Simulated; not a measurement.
## Se (P3_121, 3 atoms in the cell): the dielectric response against the k mesh

Aim: how dense a k mesh do ε∞ and the zone-centre modes of Se (P3_121, 3 atoms in the cell) need?

Calculated with an electronic-structure code; DFT PBEsol, scalar-relativistic, plane waves, PAW; PAW set soft_1.

## (1) The starting structure

It takes space group P3_121 (No. 152, trigonal). Conventional cell: a = 4.366 Å, b = 4.366 Å, c = 4.954 Å, α = 90.00°, β = 90.00°, γ = 120.00°. Nearest to Se lie 2 Se at 2.37 Å.

## (2) Bringing the structure to rest

Harmonic phonons are second derivatives at a point where the forces vanish, and they are wanted at zero stress, so atoms and cell are relaxed first.

Input file input.yaml:

```yaml
crystal:
  lattice:
    - [4.3662, 0.0, 0.0]
    - [-2.1831, 3.781240118, 0.0]
    - [0.0, 0.0, 4.9536]
  atoms:
    - { symbol: Se, position: [0.2254, 0.0, 0.33333333] }
    - { symbol: Se, position: [0.0, 0.2254, 0.66666667] }
    - { symbol: Se, position: [0.7746, 0.7746, 0.0] }
kpoints:
  mp_grid: { grid: [9, 9, 6] }
hamiltonian:
  xc: pbesol
  pseudopotentials: { kind: paw, paw: { folder: soft_1 }, xc_functional: pbe }
scf:
  occupations: { method: gaussian, width: 0.02 }
output:
  forces: true
  stress: true
  eigenvalues: true
  write_density: true
  write_potential: true
  elf: true
  volumetric_format: npy
relax:
  adjacent_minimum: "off"
  f_tol: 0.005
  max_steps: 80
  cell: { stress_tol: 0.05 }
```

Launch:

```
> dft run input.yaml --threads 4 --pin off --max-ram 10240MiB --backend cpu --events-out ev --progress --plain --runs-dir out
```

Numbers of over 12 decimals in the logs are rounded to 6 here.

What it wrote:

```text
Engine: dft, x86_64-unknown-linux-gnu
Pseudopotentials: kind: paw
Pseudopotential: Se, paw, valence charge 16, recommended cutoff 420 eV (normal), soft_1/Se.paw
Functional definition: PBEsol
  exchange = pbesol_x
  correlation = pbesol_c
Crystal: 3 atoms, lattice volume = 81.782 Å³
Basis set: ecut = 420 eV, 1583 PW (Γ), exchange–correlation on 60×60×72 points (8 copies of the dense FFT grid, shifted against one another)
Bands: 29, of which v1, the nominal top of the filled ones, is band 24 counted from 1 (23 counted from 0)
Symmetry: 6 space group operations
Space group: P3121 (ITA 152), of the structure as read, at distance tolerance 4.3e-5 Å
k-points: 62 of 486 (time reversal used)
Non-local potential: Se, projectors of the file, l = 0: 2, l = 1: 2, l = 2: 3, l = 3: 1
PAW form: soft (Blöchl's): semilocal exchange-correlation on the pseudo side does not see the compensation charge
PAW frozen core: Se, regenerated for the run's functional, and the local potential with it (the file was generated under x = pbe(κ = 0.804, μ = 0.219515), c = pbe(β = 0.066725))
PAW one-centre angular grid: Se, 590 points (default); XC on 64 Gauss nodes
Initial density: superposition of atomic densities (chi_scale 0.1, normalization cell)
Initial wavefunctions: pseudopotential atomic-orbital guess
Functional: x = pbesol(κ = 0.804, μ = 0.123457), c = pbesol(β = 0.046)
SCF iter   1: F=—  HF=-16272.668146 eV  |F-HF|=—  |Δ(HF+E_count)|=         —  Δρ=2.72e-2  dr2=3.68e-1  ethr=3.10e-3  ⟨swp⟩=6.3  Hψ=7405  notcnv=0
preconditioner: auto → Resta (q_TF=auto, 2.496 Å⁻¹)  ε∞=3.8  [insulator: Δε(μ)=1.094 eV  Ē_g=10.406 eV  σ=0.020 eV  W_gap=1.00  n_scr=20 (ndim 8)  ℏωp=17.4 eV  f_vac=0.063  D(μ)=0.00/eV (n_scr^D=0)  ε∞_Penn≈3.8]
SCF iter   2: F=—  HF=-16272.599222 eV  |F-HF|=—  |Δ(HF+E_count)|=   6.89e-2  Δρ=1.48e-2  dr2=1.11e-1  ethr=7.67e-4  ⟨swp⟩=2.0  Hψ=2541  notcnv=0  defer=62
SCF iter   3: F=—  HF=-16272.576001 eV  |F-HF|=—  |Δ(HF+E_count)|=   2.32e-2  Δρ=1.37e-3  dr2=1.10e-3  ethr=2.32e-4  ⟨swp⟩=2.0  Hψ=2427  notcnv=0  defer=62
SCF iter   4: F=—  HF=-16272.576642 eV  |F-HF|=—  |Δ(HF+E_count)|=   6.41e-4  Δρ=3.38e-4  dr2=7.87e-5  ethr=2.30e-6  ⟨swp⟩=2.0  Hψ=3470  notcnv=0  defer=62
SCF iter   5: F=—  HF=-16272.576623 eV  |F-HF|=—  |Δ(HF+E_count)|=   1.86e-5  Δρ=1.41e-4  dr2=2.02e-5  ethr=1.64e-7  ⟨swp⟩=2.0  Hψ=3224  notcnv=0  defer=62
SCF iter   6: F=—  HF=-16272.576648 eV  |F-HF|=—  |Δ(HF+E_count)|=   2.50e-5  Δρ=4.55e-5  dr2=2.24e-6  ethr=4.20e-8  ⟨swp⟩=2.8  Hψ=3059  notcnv=0  defer=62
SCF iter   7: F=-16272.576651 eV  HF=-16272.576651 eV  |F-HF|=7.72e-8  |Δ(HF+E_count)|=   3.23e-6  Δρ=8.40e-6  dr2=5.34e-8  ethr=2.08e-10  ⟨swp⟩=11.4  Hψ=13222  notcnv=0
SCF 1 converged in 7 iterations: F = -16272.576651 eV  dr2 = 5.34e-8
  greatest PAW one-centre occupation: 1.000 electrons in one spin orbital (limit 2), on the Se atom at site 1 (counted from 0), in its partial waves of l = 2
relax step   1: F+E_penalty+E_count = -16272.57665141 eV  Δ(F+E_penalty+E_count) = +0.000e0 eV  max|allowed force component| = 2.859e-1 eV/Å  Δτ_max = 0.0000 Å  P = +0.158 GPa  Ω = 81.782 Å³  (7 SCF iters, dr2 threshold 1.00e-7 eV, accepted)
Crystal: 3 atoms, lattice volume = 76.643 Å³
Basis set: ecut = 420 eV, 1475 PW (Γ), exchange–correlation on 60×60×72 points (8 copies of the dense FFT grid, shifted against one another)
Initial density: handed on by an earlier stage of this run
Initial wavefunctions: those handed on with the density
iter 1 solved again at ethr=6.51e-6 eV; its pass at ethr=3.10e-3 eV (dr2=3.13e-3 eV) is discarded
SCF iter   1: F=—  HF=-16272.616260 eV  |F-HF|=—  |Δ(HF+E_count)|=         —  Δρ=3.00e-3  dr2=3.20e-3  ethr=6.51e-6  ⟨swp⟩=2.0  Hψ=10920  notcnv=0
preconditioner: auto → Resta (q_TF=auto, 2.524 Å⁻¹)  ε∞=4.0  [insulator: Δε(μ)=0.866 eV  Ē_g=10.416 eV  σ=0.020 eV  W_gap=1.00  n_scr=20 (ndim 8)  ℏωp=18.0 eV  f_vac=0.053  D(μ)=0.00/eV (n_scr^D=0)  ε∞_Penn≈4.0]
SCF iter   2: F=—  HF=-16272.615941 eV  |F-HF|=—  |Δ(HF+E_count)|=   3.19e-4  Δρ=1.64e-3  dr2=9.75e-4  ethr=6.51e-6  ⟨swp⟩=2.0  Hψ=2108  notcnv=0
SCF iter   3: F=—  HF=-16272.615917 eV  |F-HF|=—  |Δ(HF+E_count)|=   2.43e-5  Δρ=1.50e-4  dr2=1.33e-5  ethr=2.03e-6  ⟨swp⟩=2.0  Hψ=2666  notcnv=0
SCF iter   4: F=—  HF=-16272.615925 eV  |F-HF|=—  |Δ(HF+E_count)|=   8.11e-6  Δρ=7.89e-5  dr2=4.53e-6  ethr=2.77e-8  ⟨swp⟩=2.0  Hψ=3286  notcnv=0
SCF iter   5: F=-16272.615926 eV  HF=-16272.615926 eV  |F-HF|=2.00e-8  |Δ(HF+E_count)|=   1.13e-6  Δρ=1.93e-5  dr2=2.49e-7  ethr=6.25e-10  ⟨swp⟩=6.8  Hψ=13071  notcnv=0
SCF 2 converged in 5 iterations: F = -16272.615926 eV  dr2 = 2.49e-7
  greatest PAW one-centre occupation: 1.000 electrons in one spin orbital (limit 2), on the Se atom at site 0 (counted from 0), in its partial waves of l = 2
relax step   2: F+E_penalty+E_count = -16272.61592591 eV  Δ(F+E_penalty+E_count) = -3.927e-2 eV  max|allowed force component| = 1.861e-1 eV/Å  Δτ_max = 0.0486 Å  P = +0.614 GPa  Ω = 76.643 Å³  energy of the carried Pulay correction = +6.063e-4 eV  (5 SCF iters, dr2 threshold 3.00e-7 eV, accepted)
Crystal: 3 atoms, lattice volume = 71.764 Å³
Basis set: ecut = 420 eV, 1409 PW (Γ), exchange–correlation on 60×60×72 points (8 copies of the dense FFT grid, shifted against one another)
iter 1 solved again at ethr=2.05e-5 eV; its pass at ethr=3.10e-3 eV (dr2=9.86e-3 eV) is discarded
SCF iter   1: F=—  HF=-16272.648081 eV  |F-HF|=—  |Δ(HF+E_count)|=         —  Δρ=4.81e-3  dr2=9.89e-3  ethr=2.05e-5  ⟨swp⟩=2.2  Hψ=12966  notcnv=0
preconditioner: auto → Resta (q_TF=auto, 2.551 Å⁻¹)  ε∞=4.2  [insulator: Δε(μ)=0.486 eV  Ē_g=10.365 eV  σ=0.020 eV  W_gap=1.00  n_scr=22 (ndim 8)  ℏωp=18.6 eV  f_vac=0.030  D(μ)=0.00/eV (n_scr^D=0)  ε∞_Penn≈4.2]
SCF iter   2: F=—  HF=-16272.646450 eV  |F-HF|=—  |Δ(HF+E_count)|=   1.63e-3  Δρ=2.67e-3  dr2=3.36e-3  ethr=2.05e-5  ⟨swp⟩=2.0  Hψ=2108  notcnv=0
SCF iter   3: F=—  HF=-16272.646005 eV  |F-HF|=—  |Δ(HF+E_count)|=   4.46e-4  Δρ=3.22e-4  dr2=4.07e-5  ethr=7.00e-6  ⟨swp⟩=2.0  Hψ=2668  notcnv=0
SCF iter   4: F=—  HF=-16272.646040 eV  |F-HF|=—  |Δ(HF+E_count)|=   3.51e-5  Δρ=1.64e-4  dr2=1.33e-5  ethr=8.48e-8  ⟨swp⟩=2.0  Hψ=3286  notcnv=0
SCF iter   5: F=—  HF=-16272.646044 eV  |F-HF|=—  |Δ(HF+E_count)|=   4.24e-6  Δρ=5.22e-5  dr2=2.05e-6  ethr=2.77e-8  ⟨swp⟩=2.0  Hψ=3286  notcnv=0
SCF iter   6: F=-16272.646043 eV  HF=-16272.646043 eV  |F-HF|=4.43e-8  |Δ(HF+E_count)|=   1.20e-6  Δρ=1.01e-5  dr2=6.93e-8  ethr=6.25e-10  ⟨swp⟩=8.0  Hψ=15318  notcnv=0
SCF 3 converged in 6 iterations: F = -16272.646043 eV  dr2 = 6.93e-8
relax step   3: F+E_penalty+E_count = -16272.64604287 eV  Δ(F+E_penalty+E_count) = -3.012e-2 eV  max|allowed force component| = 1.127e-1 eV/Å  Δτ_max = 0.0722 Å  P = -0.216 GPa  Ω = 71.764 Å³  energy of the carried Pulay correction = +1.220e-3 eV  (6 SCF iters, dr2 threshold 3.00e-7 eV, accepted)
[...]
relax step   4: F+E_penalty+E_count = -16272.64813546 eV  Δ(F+E_penalty+E_count) = -2.093e-3 eV  max|allowed force component| = 1.459e-2 eV/Å  Δτ_max = 0.0128 Å  P = +0.388 GPa  Ω = 71.578 Å³  energy of the carried Pulay correction = +1.244e-3 eV  (5 SCF iters, dr2 threshold 3.00e-7 eV, accepted)
[...]
relax step   5: F+E_penalty+E_count = -16272.64750565 eV  Δ(F+E_penalty+E_count) = +6.298e-4 eV  max|allowed force component| = 7.981e-3 eV/Å  Δτ_max = 0.0130 Å  P = -0.429 GPa  Ω = 73.016 Å³  energy of the carried Pulay correction = +1.059e-3 eV  (5 SCF iters, dr2 threshold 3.00e-7 eV, rejected (line search))
[...]
relax step   6: F+E_penalty+E_count = -16272.64875073 eV  Δ(F+E_penalty+E_count) = -6.153e-4 eV  max|allowed force component| = 3.484e-4 eV/Å  Δτ_max = 0.0058 Å  P = +0.012 GPa  Ω = 72.289 Å³  energy of the carried Pulay correction = +1.152e-3 eV  (7 SCF iters, accepted)
Basis set: ecut = 420 eV, 1409 PW (Γ), exchange–correlation on 54×54×72 points (8 copies of the dense FFT grid, shifted against one another)
Initial wavefunctions: pseudopotential atomic-orbital guess (no wavefunctions were taken with the density)
iter 1 solved again at ethr=1.30e-7 eV; its pass at ethr=3.10e-3 eV (dr2=6.22e-5 eV) is discarded
SCF iter   1: F=—  HF=-16272.646941 eV  |F-HF|=—  |Δ(HF+E_count)|=         —  Δρ=4.73e-4  dr2=4.51e-6  ethr=1.30e-7  ⟨swp⟩=2.8  Hψ=11813  notcnv=0
preconditioner: auto → Resta (q_TF=auto, 2.548 Å⁻¹)  ε∞=4.2  [insulator: Δε(μ)=0.445 eV  Ē_g=10.397 eV  σ=0.020 eV  W_gap=1.00  n_scr=22 (ndim 8)  ℏωp=18.5 eV  f_vac=0.033  D(μ)=0.00/eV (n_scr^D=0)  ε∞_Penn≈4.2]
SCF iter   2: F=—  HF=-16272.647684 eV  |F-HF|=—  |Δ(HF+E_count)|=   7.43e-4  Δρ=2.40e-4  dr2=1.33e-6  ethr=9.40e-9  ⟨swp⟩=3.0  Hψ=3286  notcnv=0
SCF iter   3: F=—  HF=-16272.647895 eV  |F-HF|=—  |Δ(HF+E_count)|=   2.11e-4  Δρ=3.29e-5  dr2=3.55e-8  ethr=2.77e-9  ⟨swp⟩=2.0  Hψ=2191  notcnv=0
SCF iter   4: F=—  HF=-16272.647899 eV  |F-HF|=—  |Δ(HF+E_count)|=   3.73e-6  Δρ=3.25e-6  dr2=1.73e-9  ethr=7.39e-11  ⟨swp⟩=2.0  Hψ=3240  notcnv=0
SCF iter   5: F=—  HF=-16272.647899 eV  |F-HF|=—  |Δ(HF+E_count)|=   3.06e-8  Δρ=5.06e-7  dr2=2.21e-10  ethr=3.61e-12  ⟨swp⟩=3.0  Hψ=3286  notcnv=0
SCF iter   6: F=-16272.647899 eV  HF=-16272.647899 eV  |F-HF|=6.91e-11  |Δ(HF+E_count)|=  1.86e-10  Δρ=1.88e-7  dr2=2.77e-11  ethr=1.00e-12  ⟨swp⟩=6.0  Hψ=8242  notcnv=0
SCF 7 converged in 6 iterations: F = -16272.647899 eV  dr2 = 2.77e-11
relax step   7: F+E_penalty+E_count = -16272.64789917 eV  Δ(F+E_penalty+E_count) = +8.516e-4 eV  max|allowed force component| = 3.816e-5 eV/Å  Δτ_max = 0.0000 Å  P = +0.008 GPa  Ω = 72.289 Å³  stress off target by 8.14e-3 GPa  SCF on the basis re-selected at this cell (its energy is not comparable with the rows above)  (6 SCF iters)
basis re-selected at this cell: Δ(F+E_penalty+E_count) = +8.516e-4 eV, ΔP = -0.005 GPa vs the last step (what re-selecting the basis moved, of the pressure what is left beyond the Pulay correction that the steps carried, after the strain that the cell walked since its last selection, with what the two solves' SCF thresholds leave and, on support functions, any second-order correction that the steps lacked; it is no measure of the basis error at this ecutwfc). The dense FFT grid was sized anew with the basis: this SCF ran on 27×27×36 points, the steps before it on 30×30×36, so part of this shift can come from that change (see relax.cell in the input reference). [rest of the remark cut]
SCF converged after 6 iterations
Free energy (F): -16272.647899 eV
Harris-Foulkes:  -16272.647899 eV  (|F-HF|=6.91e-11)
Internal energy: -16272.647899 eV  (E = F + TS)
E sigma→0 (E₀):  -16272.647899 eV
Fermi energy:    8.320978 eV
--- Per-component energies (eV) ---
  E_band       = -1178.259948
  E_kinetic    = 328.474373
  E_local      = -7817.965147  (includes V_loc(G=0)·N_el)
  E_nonlocal   = -1055.496980
  E_hartree    = 4102.883101
  E_xc         = -251.959382
  E_vxc        = -268.660090  (∫ρ·V_xc dr)
  E_paw        = -6260.051328  (= ΣΔE_a)
  E_vpaw       = -570.377399  (= ΣTr[D̂ρ^β])
  E_aug_tail   = -0.001109  (compensation charges beyond the density's cutoff)
  E_ewald      = -5321.556781
  E_core_change = 3.025355  (= ΣΔE_core)
  E_smearing   = -0.000000  (= −TS)
  E_closure    = -0.000000  (closes the sum)
  Σ components = -16272.647899   (vs F -16272.647899, Δ=0.00e0)
--- Forces (eV/Å), atoms counted from 1 ---
  atom   1  Se    -0.00003816    -0.00000000    -0.00000000
  atom   2  Se     0.00001908    -0.00003305     0.00000000
  atom   3  Se     0.00001908     0.00003305    -0.00000000
  max |Σ_I F_I| component: 2.66e-17 eV/Å
--- Stress (GPa, compression-positive) ---
        0.008135      -0.000000       0.000000
        0.000000       0.008135      -0.000000
        0.000000      -0.000000       0.006801
  P = ⅓ Tr σ = 0.0077 GPa (0.077 kbar)
--- Band table (eV; the first three rows and the last of 62) ---
  k-point 0: bands = [... 20 lower, 4.6367, 6.1891, 6.1891, 7.5401, 9.5269, 9.5269, 10.1248, 14.3672, ... 1 higher]
  k-point 1: bands = [... 20 lower, 4.9785, 6.1737, 6.3581, 7.4421, 9.3209, 9.3543, 9.8220, 14.3189, ... 1 higher]
  k-point 2: bands = [... 20 lower, 5.1007, 6.3627, 6.5804, 7.1511, 9.0068, 9.0875, 9.2935, 13.8490, ... 1 higher]
  k-point 61: bands = [... 20 lower, 2.4968, 6.9214, 8.0980, 8.0980, 8.5433, 10.2703, 10.2703, 15.1671, ... 1 higher]
--- Relaxed structure (6 steps of the walk, 5 accepted, 1 SCFs on fresh bases) ---
  F+E_penalty+E_count = -16272.64789917 eV   max|allowed force component| = 3.816e-5 eV/Å   (the final SCF, on the basis selected at the relaxed cell)
  cell:  # Å, volume = 72.2893 Å³
    - [4.037267, 0.0, -2.3234923602937165e-17]
    - [-2.018634, 3.496376, 1.1617461801468581e-17]
    - [-2.6360798305062656e-17, 0, 5.121158]
  atoms:
    - { symbol: Se, position: [0.248811, 1.6821604941104799e-18, 0.333333] }
    - { symbol: Se, position: [1.823069866989655e-17, 0.248811, 0.666667] }
    - { symbol: Se, position: [0.751189, 0.751189, -1.3226830126295958e-18] }
```

Run time: 22 s. Hardware: 4 threads of AMD EPYC 7B13 (Zen 3), shared host; peak memory 0.51 GiB.

Relaxation path:

| step | energy less that of the first step (eV) | largest force component (eV/Å) | pressure (GPa) | volume (Å³) |
| --- | --- | --- | --- | --- |
| 1 | 0.0000 | 0.2859 | 0.16 | 81.78 |
| 2 | -0.0393 | 0.1861 | 0.61 | 76.64 |
| 3 | -0.0694 | 0.1127 | -0.22 | 71.76 |
| 4 | -0.0715 | 0.0146 | 0.39 | 71.58 |
| 5 | -0.0709 | 0.0080 | -0.43 | 73.02 |
| 6 | -0.0721 | 0.0003 | 0.01 | 72.29 |
| 7* | -0.0712 | 0.0000 | 0.01 | 72.29 |

Relaxation steps marked * repeat the geometry before them on a plane-wave basis chosen anew for their cell, so energy and pressure can jump there. Relaxation step 5 was tried and not accepted.

Forces are held to the 6 operations that the run works with; a distortion that breaks them can't arise in this run.

| conventional cell, symmetrised | before | after | change |
| --- | --- | --- | --- |
| a (Å) | 4.366 | 4.037 | -7.5 % |
| b (Å) | 4.366 | 4.037 | -7.5 % |
| c (Å) | 4.954 | 5.121 | +3.4 % |
| volume (Å³/atom) | 27.26 | 24.10 | -11.6 % |

The atoms that moved most (Å, as changes of fractional coordinates times the final cell):

| atom | dx | dy | dz | length |
| --- | --- | --- | --- | --- |
| Se1 | 0.095 | 0.000 | 0.000 | 0.095 |
| Se2 | -0.047 | 0.082 | 0.000 | 0.095 |
| Se3 | -0.047 | -0.082 | 0.000 | 0.095 |

Final coordinates:

```xyz
3
Lattice="4.0373 0.0000 0.0000 -2.0186 3.4964 0.0000 0.0000 0.0000 5.1212" Properties=species:S:1:pos:R:3 pbc="T T T"
Se    1.0045    0.0000    1.7071
Se   -0.5023    0.8699    3.4141
Se    1.5164    2.6264    0.0000
```

This step gave:

| Property | Result |
| --- | --- |
| pressure | 0.007690 GPa |
| gap on the k-mesh | 0.4453 eV |
| volume per atom | 24.10 Å³ |

Electrostatic potential energy in the ac plane at fractional y = 0.000, with atoms of Se within 0.2 Å of it. With pseudopotentials it is smooth inside the atoms' cores, unlike the true potential.

Ten even steps from '0' (-12 eV) to '9' (12 eV), each cell a mean:
```
57899999986312
68999999987544
78999999987656
68999999987545
57899999986312
47899999985211
57888899986423
66555689998666
64100168999887
40254126999987
20799405899997
30699405899997
40254126999988
64100268999887
66545689998766
57888899986423
47899999985211
```
Columns run along a (4.0 Å; values clipped at the 3rd and 97th percentile), rows up along c (5.1 Å). Atoms in or near the plane, at fractional coordinates: Se at (0.25, 0.33).

ELF in the ac plane at fractional y = 0.000, with atoms of Se within 0.2 Å of it. It is the smooth field of the valence electrons, not physical close to the nuclei.

Ten even steps from '_' (0.02) to '@' (0.80), each cell a mean:
```
**++--..______..==##%%%%%%##
**++--..______..--++##%%%%%%
**++::..________::--**##%%%%
**++--..________--++####%%%%
**++--..______..++##%%%%%%##
**++--::..____..++%%@@@@%%##
****++====--....==%%@@@@%%##
##########**==::::++%%%%%%##
##%%%%%%%%@@%%++::::++******
##%%**++**%%@@##--....::--++
####--..--##@@@@==..____::==
####--..--##@@@@==..____::==
##%%**++**%%@@##--....::--++
##%%%%%%%%@@##==::::++******
############==::::++%%%%%%##
****++==----....==%%@@@@%%##
**++--::..____..++%%@@@@%%##
```
Columns run along a (4.0 Å), rows up along c (5.1 Å). Atoms in or near the plane, at fractional coordinates: Se at (0.25, 0.33).

Valence density in the ac plane at fractional y = 0.000, with atoms of Se within 0.2 Å of it. It is the smooth field of the valence electrons, not physical close to the nuclei.

Ten steps, logarithmic in the rise over the least value, from '0' (0 e/Å³) to '9' (39 e/Å³), each cell a mean:
```
11000000001121
10000000001121
10000000001111
10000000001111
11000000001121
11000000001121
11100000001111
11111100001111
11222210000011
12466421000001
13799621000000
13799621000000
12566421000001
11222210000011
11111100001111
11000000001111
11000000001221
```
Columns run along a (4.0 Å), rows up along c (5.1 Å). Atoms in or near the plane, at fractional coordinates: Se at (0.25, 0.33).

In this step the volume went from 27.26 to 24.10 Å³/atom.

## (3) Bringing the structure to rest

The relaxation is repeated from its end, on the mesh and smearing that suit the cell and gap now reached.

input.yaml, the sections that differ from step 2:

```yaml
crystal:
  lattice:
    - [4.0372674961, 0.0, 0.0]
    - [-2.018633748, 3.4963762135, 0.0]
    - [0.0, 0.0, 5.1211584907]
  atoms:
    - { symbol: Se, position: [0.2488111896, 0.0, 0.3333333333] }
    - { symbol: Se, position: [0.0, 0.2488111896, 0.6666666667] }
    - { symbol: Se, position: [0.7511888104, 0.7511888104, 0.0] }
kpoints:
  mp_grid: { grid: [12, 12, 8] }
output:
  forces: true
  stress: true
  eigenvalues: true
# hamiltonian, scf, relax: as in step 2
```

What it wrote:

```text
[...]
Crystal: 3 atoms, lattice volume = 72.289 Å³
Basis set: ecut = 420 eV, 1409 PW (Γ), exchange–correlation on 54×54×72 points (8 copies of the dense FFT grid, shifted against one another)
Bands: 29, of which v1, the nominal top of the filled ones, is band 24 counted from 1 (23 counted from 0)
Symmetry: 6 space group operations
[...]
k-points: 131 of 1152 (time reversal used)
[...]
--- Relaxed structure (1 steps of the walk, 1 accepted, 1 SCFs on fresh bases) ---
[...]
cell:  # Å, volume = 72.2893 Å³
    - [4.037267, -2.8867519189357393e-11, 0.0]
    - [-2.018634, 3.496376, 0.0]
    - [0.0, 0.0, 5.1211584907]
  atoms:
    - { symbol: Se, position: [0.2488111896, 0, 0.333333] }
    - { symbol: Se, position: [-1.3877787807814457e-17, 0.248811, 0.666667] }
    - { symbol: Se, position: [0.751189, 0.7511888104, 0.0] }
[key lines of the parts left out:]
SCF converged after 5 iterations
Free energy (F): -16272.648229 eV
Fermi energy:    8.320977 eV
P = ⅓ Tr σ = 0.0069 GPa (0.069 kbar)
```

Elapsed: 9 s, on 4 threads; peak memory 0.56 GiB.

Little changed from the start: no atom moved by 0.005 Å and no cell edge by 0.1 %.

Numbers from this step:

```yaml
pressure: 0.006893 GPa
gap_on_the_k_mesh: 0.4455 eV
```

In this step the volume went from 24.10 to 24.10 Å³/atom.

[end of part 1 of 2]

[Logs are printed without paths, hosts, clocks, repeated set-up lines and the standing remarks that a program may print on its own settings, such as how far it seeks lower states.]

[Hosts, paths, dates, database ids (printed as entryN), source tags and the programs' standing remarks are cut or masked in the printed files.]
